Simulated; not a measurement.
**Mg3SiO (model cell, started as antiperovskite): phonon inputs changed**

Which inputs matter for the phonons of Mg3SiO (model cell, started as antiperovskite), and which break the run?

Program: an electronic-structure code. Level of theory: DFT PBEsol, scalar-relativistic, plane waves, PAW; PAW set soft_1. Results are calculated unless marked as measured.

The structure was built from a prototype and need not be the compound's stable phase.

## 1. The structure

The structure is cubic, space group Pm-3m (No. 221). Conventional cell: a = 4.189 Å, b = 4.189 Å, c = 4.189 Å, α = 90.00°, β = 90.00°, γ = 90.00°. Si has 12 Mg at 2.96 Å nearest. Nearest to O lie 6 Mg at 2.09 Å. Mg has 2 O at 2.09 Å and 8 Mg at 2.96 Å and 4 Si at 2.96 Å nearest. Farther neighbours and most contacts between anions are not listed.

## 2. Modes at Γ

The cell comes from relaxations at this level that are not shown. The zone centre comes first: it holds the modes that light can see, as far as symmetry allows. No field response is asked, since the mesh shows no gap.

The input, input.yaml:

```yaml
crystal:
  lattice:
    - [4.1890907208, 0.0, 0.0]
    - [0.0, 4.1890907208, 0.0]
    - [0.0, 0.0, 4.1890907208]
  atoms:
    - { symbol: Si, position: [0.0, 0.0, 0.0] }
    - { symbol: O, position: [0.5, 0.5, 0.5] }
    - { symbol: Mg, position: [0.5, 0.5, 0.0] }
    - { symbol: Mg, position: [0.5, 0.0, 0.5] }
    - { symbol: Mg, position: [0.0, 0.5, 0.5] }
kpoints:
  mp_grid: { grid: [8, 8, 8] }
hamiltonian:
  xc: pbesol
  pseudopotentials: { kind: paw, paw: { folder: soft_1 }, xc_functional: pbe }
scf:
  occupations: { method: methfessel_paxton, width: 0.2 }
output:
  eigenvalues: true
phonons:
  method: dfpt
```

On the command line:

```sh
dft run input.yaml --threads 8 --pin off --max-ram 16384MiB --backend cpu --events-out ev --progress --plain --runs-dir out
```

Numbers of over 12 decimals in the logs are rounded to 6 here.

Output:

```text
zone centre: on kpoints.mp_grid the ground state, and the responses unless they are solved on pairs of k-points, stand on 125 of the mesh's 512 k-points, reduced under 8 symmetry operations, with k and −k counted as one. Each operation leaves every solved displacement unchanged or reverses it
Engine: dft, aarch64-unknown-linux-gnu
Pseudopotentials: kind: paw
Pseudopotential: Si, paw, valence charge 4, recommended cutoff 420 eV (normal), soft_1/Si.paw
Pseudopotential: O, paw, valence charge 6, recommended cutoff 420 eV (normal), soft_1/O.paw
Pseudopotential: Mg, paw, valence charge 10, recommended cutoff 420 eV (normal), soft_1/Mg.paw
Functional definition: PBEsol
  exchange = pbesol_x
  correlation = pbesol_c
Crystal: 5 atoms, lattice volume = 73.512 Å³
Basis set: ecut = 420 eV, 1419 PW (Γ), exchange–correlation on 60×60×60 points (8 copies of the dense FFT grid, shifted against one another)
Bands: 25, of which v1, the nominal top of the filled ones, is band 20 counted from 1 (19 counted from 0)
Symmetry: 48 space group operations
k-points: 125 of 512 (irreducible under 8 space group operations)
Non-local potential: Si, projectors of the file, l = 0: 2, l = 1: 2, l = 2: 1
Non-local potential: O, projectors of the file, l = 0: 2, l = 1: 2, l = 2: 1
Non-local potential: Mg, projectors of the file, l = 0: 3, l = 1: 2, l = 2: 1
PAW form: soft (Blöchl's): semilocal exchange-correlation on the pseudo side does not see the compensation charge
PAW frozen core: Si, regenerated for the run's functional, and the local potential with it (the file was generated under x = pbe(κ = 0.804, μ = 0.219515), c = pbe(β = 0.066725))
PAW frozen core: O, regenerated for the run's functional, and the local potential with it (the file was generated under x = pbe(κ = 0.804, μ = 0.219515), c = pbe(β = 0.066725))
PAW frozen core: Mg, regenerated for the run's functional, and the local potential with it (the file was generated under x = pbe(κ = 0.804, μ = 0.219515), c = pbe(β = 0.066725))
PAW one-centre angular grid: Si, 110 points (default); XC on 64 Gauss nodes
PAW one-centre angular grid: O, 110 points (default); XC on 64 Gauss nodes
PAW one-centre angular grid: Mg, 110 points (default); XC on 64 Gauss nodes
Initial density: superposition of atomic densities (chi_scale 0.1, normalization cell, long waves kept (reshape's long-wave potential 0.01 eV rms))
Initial wavefunctions: pseudopotential atomic-orbital guess
Functional: x = pbesol(κ = 0.804, μ = 0.123457), c = pbesol(β = 0.046)
SCF iter   1: F=—  HF=-6922.813394 eV  |F-HF|=—  |Δ(HF+E_count)|=         —  Δρ=9.54e-2  dr2=8.33e0  ethr=3.10e-3  ⟨swp⟩=5.3  Hψ=13577  notcnv=0
preconditioner: auto → Resta (q_TF=auto, 2.465 Å⁻¹)  ε∞=4.5  [insulator: Δε(μ)=0.367 eV  Ē_g=9.263 eV  σ=0.200 eV  W_gap=0.75  n_scr=18 (ndim 8)  ℏωp=17.3 eV  f_vac=0.000  D(μ)=0.10/eV (n_scr^D=0)  ε∞_Penn≈4.5]
SCF iter   2: F=—  HF=-6921.321507 eV  |F-HF|=—  |Δ(HF+E_count)|=    1.49e0  S|Δr|=    0.00e0  Δρ=4.14e-2  dr2=1.00e0  ethr=3.10e-3  ⟨swp⟩=3.4  Hψ=6208  notcnv=0  defer=109
preconditioner: auto → Kerker (q_TF=auto, 2.465 Å⁻¹)  [metal: Δε(μ)=0.058 eV  Ē_g=8.367 eV  σ=0.200 eV  W_gap=0.24  n_scr=18 (ndim 8)  ℏωp=16.2 eV  f_vac=0.000  D(μ)=0.31/eV (n_scr^D=0)]
SCF iter   3: F=—  HF=-6921.212447 eV  |F-HF|=—  |Δ(HF+E_count)|=   1.09e-1  S|Δr|=    0.00e0  Δρ=1.64e-2  dr2=3.42e-1  ethr=2.51e-3  ⟨swp⟩=2.2  Hψ=5653  notcnv=0  defer=88
SCF iter   4: F=—  HF=-6921.163315 eV  |F-HF|=—  |Δ(HF+E_count)|=   4.91e-2  S|Δr|=    0.00e0  Δρ=4.71e-3  dr2=4.02e-2  ethr=8.55e-4  ⟨swp⟩=2.0  Hψ=4015  notcnv=0  defer=88
SCF iter   5: F=—  HF=-6921.151910 eV  |F-HF|=—  |Δ(HF+E_count)|=   1.14e-2  S|Δr|=    0.00e0  Δρ=1.32e-3  dr2=2.59e-3  ethr=1.00e-4  ⟨swp⟩=1.5  Hψ=4125  notcnv=0  defer=79
SCF iter   6: F=—  HF=-6921.151126 eV  |F-HF|=—  |Δ(HF+E_count)|=   7.84e-4  S|Δr|=    0.00e0  Δρ=4.71e-4  dr2=1.25e-4  ethr=6.47e-6  ⟨swp⟩=2.4  Hψ=4461  notcnv=0  defer=79
SCF iter   7: F=—  HF=-6921.151093 eV  |F-HF|=—  |Δ(HF+E_count)|=   3.39e-5  S|Δr|=    0.00e0  Δρ=1.08e-4  dr2=6.47e-6  ethr=3.12e-7  ⟨swp⟩=3.0  Hψ=5671  notcnv=0  defer=79
SCF iter   8: F=—  HF=-6921.151093 eV  |F-HF|=—  |Δ(HF+E_count)|=   1.05e-8  S|Δr|=    0.00e0  Δρ=2.09e-5  dr2=2.87e-7  ethr=1.62e-8  ⟨swp⟩=2.0  Hψ=3962  notcnv=0  defer=79
SCF iter   9: F=—  HF=-6921.151091 eV  |F-HF|=—  |Δ(HF+E_count)|=   1.49e-6  S|Δr|=    0.00e0  Δρ=2.43e-6  dr2=4.28e-9  ethr=7.16e-10  ⟨swp⟩=2.0  Hψ=3904  notcnv=0  defer=79
SCF iter  10: F=—  HF=-6921.151091 eV  |F-HF|=—  |Δ(HF+E_count)|=  2.52e-10  S|Δr|=    0.00e0  Δρ=3.88e-7  dr2=8.11e-11  ethr=1.07e-11  ⟨swp⟩=1.5  Hψ=3383  notcnv=0  defer=79
SCF iter  11: F=-6921.151091 eV  HF=-6921.151091 eV  |F-HF|=1.82e-12  |Δ(HF+E_count)|=  8.19e-12  S|Δr|=    0.00e0  Δρ=4.52e-8  dr2=1.34e-12  ethr=1.00e-12  ⟨swp⟩=9.9  Hψ=17286  notcnv=0
SCF 1 converged in 11 iterations: F = -6921.151091 eV  dr2 = 1.34e-12
  greatest PAW one-centre occupation: 1.000 electrons in one spin orbital (limit 2), on the Mg atom at site 4 (counted from 0), in its partial waves of l = 0
DFPT response loops at Γ: preconditioner auto → Kerker (q_TF=auto, 2.465 Å⁻¹) (partly filled bands, converged f_vac=0.000); β = 1.00, the filter's whole step (`scf.mixing.beta` (0.50) is not read by the response loops under this deck's `scf.mixing.preconditioner`; to damp them name `kerker` or `kerker_dos`, under which they read `scf.mixing.beta`, and type it under 1.00, their step now; both keys bind the ground state too); Broyden in place of MSR1
SCF converged after 11 iterations
Stability not checked: this state was not tested for a lower state beside it, because cold or Methfessel-Paxton smearing, or corrected tetrahedra, fill the levels in a way that the test cannot read (fill_not_monotonic; see scf.lower_state_search)
Free energy (F): -6921.151091 eV
Harris-Foulkes:  -6921.151091 eV  (|F-HF|=1.82e-12)
Internal energy: -6921.151791 eV  (E = F + TS)
E sigma→0 (E₀):  -6921.151266 eV
Entropy (-TS):   0.000700 eV (0.140 meV/atom)
Fermi energy:    8.748642 eV
Step filling:    the computed levels leave a gap of 0.0000 eV = 0.0 smearing widths at the electron count; against every level under it full and every level over it empty, smearing changes F+E_penalty+E_count by -0.289 meV and its σ→0 estimate by -0.464 meV
--- Per-component energies (eV) ---
  E_band       = -988.772808
  E_kinetic    = 423.638409
  E_local      = -5524.454846  (includes V_loc(G=0)·N_el)
  E_nonlocal   = 661.247822
  E_hartree    = 1933.183201
  E_xc         = -208.128300
  E_vxc        = -244.337603  (∫ρ·V_xc dr)
  E_paw        = -1523.849729  (= ΣΔE_a)
  E_vpaw       = -171.233502  (= ΣTr[D̂ρ^β])
  E_aug_tail   = 0.000546  (compensation charges beyond the density's cutoff)
  E_ewald      = -2683.032331
  E_core_change = 0.243436  (= ΣΔE_core)
  E_smearing   = 0.000700  (= −TS)
  E_closure    = 0.000000  (closes the sum)
  Σ components = -6921.151091   (vs F -6921.151091, Δ=0.00e0)
--- Band table (eV; the first three rows and the last of 125) ---
  k-point 0: bands = [... 16 lower, 2.4143, 8.2600, 8.2600, 8.2600, 9.3007, 9.3007, 10.5506, 14.4083, ... 1 higher]
  k-point 1: bands = [... 16 lower, 2.4351, 7.1615, 8.2317, 8.2317, 9.4126, 9.9908, 11.3804, 13.9154, ... 1 higher]
  k-point 2: bands = [... 16 lower, 2.5353, 5.7857, 8.1565, 8.1565, 9.7279, 10.6741, 13.2322, 13.2322, ... 1 higher]
  k-point 124: bands = [... 16 lower, 2.2786, 5.2360, 5.2360, 5.2360, 10.4392, 10.4392, 10.4392, 13.2570, ... 1 higher]
--- Phonons (Γ-DFPT): 4 representative perturbations + reference, on 125 of 512 k-points (Σ response iterations 13) ---
  k mesh reduced under 8 symmetry operations, with k and −k counted as one. Each operation leaves every solved displacement unchanged or reverses it
  ASR residual: 1.440e-4 → 0.000e0 eV/Å²; symmetrization residual: 4.854e-6 eV/Å²
  ASR residual per site (eV/Å²): 1.49e-7 1.44e-4 2.96e-5 2.96e-5 2.96e-5
  Γ frequencies (cm⁻¹): 0.00 0.00 0.00 171.55 171.55 171.55 202.98 202.98 202.98 303.21 303.21 303.21 436.19 436.19 436.19
  non-analytic LO–TO correction: not included (Born effective charges unavailable; polar crystals: no LO–TO splitting at Γ)
```

Run time: 13 s. Hardware: 8 threads of Arm Neoverse V2, shared host; peak memory 0.91 GiB; 90 s of CPU time.

Numbers from this step:

```
volume per atom                                         : 14.70 Å³
gap on the k-mesh                                       : 0 eV
sum-rule residual before enforcement                    : 1.44e-4 eV/Å²
point group                                             : m-3m
highest optical mode at the zone centre (no LO-TO term) : 436.2 cm⁻¹
lowest optical zone-centre mode                         : 171.6 cm⁻¹
```

Patterns of degenerate modes are one choice out of their space. The modes at Γ (shares of kinetic energy by element, %):

| mode | frequency (cm⁻¹) | symmetry | Si % | O % | Mg % |
| --- | --- | --- | --- | --- | --- |
| 1 | 0.0 | acoustic | 24 | 14 | 62 |
| 2 | 0.0 | acoustic | 24 | 14 | 62 |
| 3 | 0.0 | acoustic | 24 | 14 | 62 |
| 4 | 171.6 | T2u | 0 | 0 | 100 |
| 5 | 171.6 | T2u | 0 | 0 | 100 |
| 6 | 171.6 | T2u | 0 | 0 | 100 |
| 7 | 203.0 | T1u | 61 | 2 | 37 |
| 8 | 203.0 | T1u | 61 | 2 | 37 |
| 9 | 203.0 | T1u | 61 | 2 | 37 |
| 10 | 303.2 | T1u | 13 | 31 | 55 |
| 11 | 303.2 | T1u | 13 | 31 | 55 |
| 12 | 303.2 | T1u | 13 | 31 | 55 |
| 13 | 436.2 | T1u | 1 | 53 | 45 |
| 14 | 436.2 | T1u | 1 | 53 | 45 |
| 15 | 436.2 | T1u | 1 | 53 | 45 |

Displacements in mode 6 (171.6 cm⁻¹), the largest set to 1:
```
Si1  0.00  0.00  0.00
O2   0.00  0.00  0.00
Mg3  0.52 -0.26  0.00
Mg4 -0.52  0.00  1.00
Mg5  0.00  0.26 -1.00
```

Displacements in mode 8 (203.0 cm⁻¹), the largest set to 1:
```
Si1  0.02 -0.43  1.00
O2   0.00 -0.10  0.23
Mg3 -0.01  0.25 -0.14
Mg4 -0.01  0.06 -0.58
Mg5  0.00  0.25 -0.58
```

Before it was imposed, the acoustic sum rule was missed by 1.4e-4 eV/Å². Small misses are needed for a sound result but don't prove that mesh and cutoff are converged. The lowest optical mode is real, 172 cm⁻¹.

## 3. The dispersion

Stability and thermal properties need the whole zone. Linear response on a 4×4×4 q mesh gives force constants as far as a supercell of that size would.

input.yaml: that of step 2 with these lines changed.

```diff
@@ -22 +22,8 @@
   method: dfpt
+  qmesh: [4, 4, 4]
+  temperatures: { t_max: 1000, t_step: 50 }
+  qpath:
+    path:
+      - [[0.0, 0.0, 0.0], [0.0, 0.5, 0.0], [0.5, 0.5, 0.0], [0.0, 0.0, 0.0], [0.5, 0.5, 0.5], [0.0, 0.5, 0.0]]
+      - [[0.5, 0.5, 0.5], [0.5, 0.5, 0.0]]
+    npoints: 10
```

Output:

```text
[...]
Crystal: 5 atoms, lattice volume = 73.512 Å³
Basis set: ecut = 420 eV, 1419 PW (Γ), exchange–correlation on 60×60×60 points (8 copies of the dense FFT grid, shifted against one another)
Bands: 25, of which v1, the nominal top of the filled ones, is band 20 counted from 1 (19 counted from 0)
Symmetry: 48 space group operations
k-points: 35 of 512
[...]
SCF iter   1: F=—  HF=-6922.813401 eV  |F-HF|=—  |Δ(HF+E_count)|=         —  Δρ=9.54e-2  dr2=8.33e0  ethr=3.10e-3  ⟨swp⟩=5.4  Hψ=3832  notcnv=0
[...]
SCF iter  11: F=-6921.151091 eV  HF=-6921.151091 eV  |F-HF|=0.00e0  |Δ(HF+E_count)|=  1.27e-11  S|Δr|=    0.00e0  Δρ=4.53e-8  dr2=1.32e-12  ethr=1.00e-12  ⟨swp⟩=9.9  Hψ=4657  notcnv=0
SCF 1 converged in 11 iterations: F = -6921.151091 eV  dr2 = 1.32e-12
[...]
iter 1 solved again at ethr=6.39e-8 eV; its pass at ethr=3.10e-3 eV (dr2=2.56e-5 eV) is discarded
SCF iter   1: F=—  HF=-6921.151091 eV  |F-HF|=—  |Δ(HF+E_count)|=         —  Δρ=1.75e-7  dr2=8.34e-12  ethr=6.39e-8  ⟨swp⟩=3.5  Hψ=6391  notcnv=0
eigensolver tolerance schedule: the retry pair's looser diagonalisation over-reported the residual by 3067106.20 of it (diagonalisation noise at an unbounded share of the residual, at the tolerance the schedule requests for it); recorded, not acted on — ethr = c·dr2/N_el stays at c = 1.0e-1
[...]
SCF iter   2: F=—  HF=-6921.151091 eV  |F-HF|=—  |Δ(HF+E_count)|=   4.37e-8  S|Δr|=    0.00e0  Δρ=8.13e-8  dr2=1.99e-12  ethr=1.00e-12  ⟨swp⟩=6.8  Hψ=3884  notcnv=0
SCF iter   3: F=-6921.151091 eV  HF=-6921.151091 eV  |F-HF|=9.09e-13  |Δ(HF+E_count)|=    0.00e0  S|Δr|=    0.00e0  Δρ=5.20e-8  dr2=9.21e-13  ethr=1.00e-12  ⟨swp⟩=1.0  Hψ=1893  notcnv=0
SCF 2 converged in 3 iterations: F = -6921.151091 eV  dr2 = 9.21e-13
[...]
phonons: the bands overlap, so this run is a metal and interpolates without the dipole-dipole term. If the crystal is really an insulator or semiconductor, its LO-TO splitting is missing
NSCF: frozen V_eff on 35 k-points
WARN: eigensolver did not converge (k=31): 1 band(s) unlocked after 20 sweeps at ethr=1.06e-12 eV (storage-precision floor; scheduled 1.00e-12 eV) (lowest unlocked band 24, counted from 0; max residual 1.28e-3 eV among the unlocked bands, 1.28e-3 eV over every band; other slots of this pass that fall short are told together in one closing line; warning suppressed until the next SCF loop or pass starts)
[...]
DFPT response loops at q = (0, 0, 0) (fractional): preconditioner auto → Kerker (q_TF=auto, 2.465 Å⁻¹) (partly filled bands, converged f_vac=0.000); β = 1.00, the filter's whole step (`scf.mixing.beta` (0.50) is not read by the response loops under this deck's `scf.mixing.preconditioner`; to damp them name `kerker` or `kerker_dos`, under which they read `scf.mixing.beta`, and type it under 1.00, their step now; both keys bind the ground state too); Broyden in place of MSR1
[...]
SCF converged after 11 iterations
[...]
Free energy (F): -6921.151091 eV
[...]
Internal energy: -6921.151791 eV  (E = F + TS)
E sigma→0 (E₀):  -6921.151266 eV
Entropy (-TS):   0.000700 eV (0.140 meV/atom)
Fermi energy:    8.748642 eV
[...]
--- Band table (eV; the first three rows and the last of 35) ---
  k-point 0: bands = [... 16 lower, 2.4143, 8.2600, 8.2600, 8.2600, 9.3007, 9.3007, 10.5506, 14.4083, ... 1 higher]
  k-point 1: bands = [... 16 lower, 2.4351, 7.1615, 8.2317, 8.2317, 9.4126, 9.9908, 11.3804, 13.9154, ... 1 higher]
  k-point 2: bands = [... 16 lower, 2.5353, 5.7857, 8.1565, 8.1565, 9.7279, 10.6741, 13.2322, 13.2322, ... 1 higher]
  k-point 34: bands = [... 16 lower, 2.2786, 5.2360, 5.2360, 5.2360, 10.4392, 10.4392, 10.4392, 13.2570, ... 1 higher]
--- Phonons (Γ-DFPT): 4 representative perturbations + reference (Σ response iterations 12) ---
  ASR residual: 1.611e-4 → 0.000e0 eV/Å²; symmetrization residual: 4.608e-6 eV/Å²
  ASR residual per site (eV/Å²): 3.58e-6 1.61e-4 2.74e-5 2.74e-5 2.74e-5
[...]
--- Phonons (arbitrary-q DFPT): 10 irreducible q on the 4×4×4 mesh ---
  q = [0.0000, 0.0000, 0.0000] (star 1, of the zone-centre solve; hermiticity 8.95e-7, symmetrization 1.33e-12): -0.00 -0.00 0.00 171.55 171.55 171.55 202.98 202.98 202.98 303.21 303.21 303.21 436.19 436.19 436.19
  q = [0.0000, 0.0000, 0.2500] (star 6, 9 solved perturbations in 1560 linear systems a pass and spin channel, the states on 200 of 512 k-point pairs; hermiticity 7.30e-7, symmetrization 4.51e-13): 89.89 89.89 143.89 176.21 177.01 177.01 198.78 198.78 268.60 305.99 305.99 343.35 435.35 435.35 458.27
[...]
q = [0.0000, 0.2500, -0.5000] (star 12, 15 solved perturbations on 200 of 512 k-point pairs; hermiticity 8.60e-7, symmetrization 3.03e-14): 92.36 153.60 155.43 167.06 187.91 189.11 204.49 232.42 281.23 286.44 297.02 383.74 422.12 429.41 434.16
[...]
sum rule: each row above includes the acoustic sum rule's correction from the zone centre's row sums; it moved no ω² by more than (1.65 cm⁻¹)²
  mesh force constants: q→R imaginary residual 1.00e-18; ASR residual 1.611e-4 → 0.000e0 eV/Å²; symmetrization residual 1.599e-14 eV/Å²
  interpolated dispersion: 62 rows × 15 modes
  density of states and harmonic sums: on the 16×16×16 q-mesh, interpolated from the force constants of a 4×4×4 supercell (no non-analytic term)
  largest difference from the sums on the solved wave vectors: F 4.56e-2 eV, S 5.84e-5 and C_V 1.35e-5 eV/K
  zero-point energy: 0.238987 eV/cell   skipped modes (ω ≤ 0): 30, of them read as no rigid motion or as one in doubt: 27 (8.496e-2 modes/cell left out, lowest -46.27 cm⁻¹)   left out of the sums: 5.71e-3 of the cell's modes: C_V's classical limit lies that fraction below 3 k_B per atom; for a crystal, a wire or a layer, F and S can be off by more, and a phonons.interpolated_qmesh denser along its periods is the remedy for the sampling
```

The job ended after 4.6 min (8 threads; peak memory 2.2 GiB).

Numbers from this step:

| Quantity | Value |
| --- | --- |
| sum-rule residual before enforcement | 1.61e-4 eV/Å² |
| lowest frequency on the path | -46.27 cm⁻¹ |
| highest frequency on the path or at a solved wavevector | 480.8 cm⁻¹ |
| lowest mode on the q mesh (acoustic modes at Γ apart) | -46.27 cm⁻¹ |

Frequencies (cm⁻¹) solved at each irreducible wavevector; negative means imaginary. Frequencies by wavevector, by row:

| q in reciprocal lattice units | star | mode 1 | mode 2 | mode 3 | mode 4 | mode 13 | mode 14 | mode 15 |
| --- | --- | --- | --- | --- | --- | --- | --- | --- |
| 0 0 0 | 1 | 0 | 0 | 0 | 171.6 | 436.2 | 436.2 | 436.2 |
| 0 0 0.25 | 6 | 89.9 | 89.9 | 143.9 | 176.2 | 435.4 | 435.4 | 458.3 |
| 0 0 -0.5 | 3 | 132.9 | 132.9 | 176.5 | 176.5 | 435.3 | 435.3 | 466.8 |
| 0 0.25 0.25 | 12 | 95.9 | 116.3 | 149 | 172.7 | 408.2 | 431.9 | 458.6 |
| 0 0.25 -0.5 | 12 | 92.4 | 153.6 | 155.4 | 167.1 | 422.1 | 429.4 | 434.2 |
| 0 -0.5 -0.5 | 3 | -46.3 | 87.8 | 177 | 177 | 378.9 | 424.6 | 449.6 |
| 0.25 0.25 0.25 | 8 | 101.8 | 101.8 | 119.5 | 202.7 | 409.6 | 409.6 | 462.2 |
| 0.25 0.25 -0.5 | 12 | 89 | 102 | 112.3 | 185.7 | 394 | 413 | 465.9 |
| 0.25 -0.5 -0.5 | 6 | -38.6 | 98.1 | 98.1 | 194.9 | 383.5 | 383.5 | 480.7 |
| -0.5 -0.5 -0.5 | 1 | -34.2 | -34.2 | -34.2 | 226 | 391.5 | 391.5 | 469.2 |

Symmetry leaves 10 wavevectors to solve. The lowest mode among them, the acoustic zeros apart, lies at q = (0, -0.5, -0.5) and is imaginary, 46.3i cm⁻¹, so the energy falls along it.

[end of part 1 of 2]

[Logs are printed without paths, hosts, clocks, repeated set-up lines and the standing remarks that a program may print on its own settings, such as how far it seeks lower states.]

[Hosts, paths, dates, database ids (printed as entryN), source tags and the programs' standing remarks are cut or masked in the printed files.]
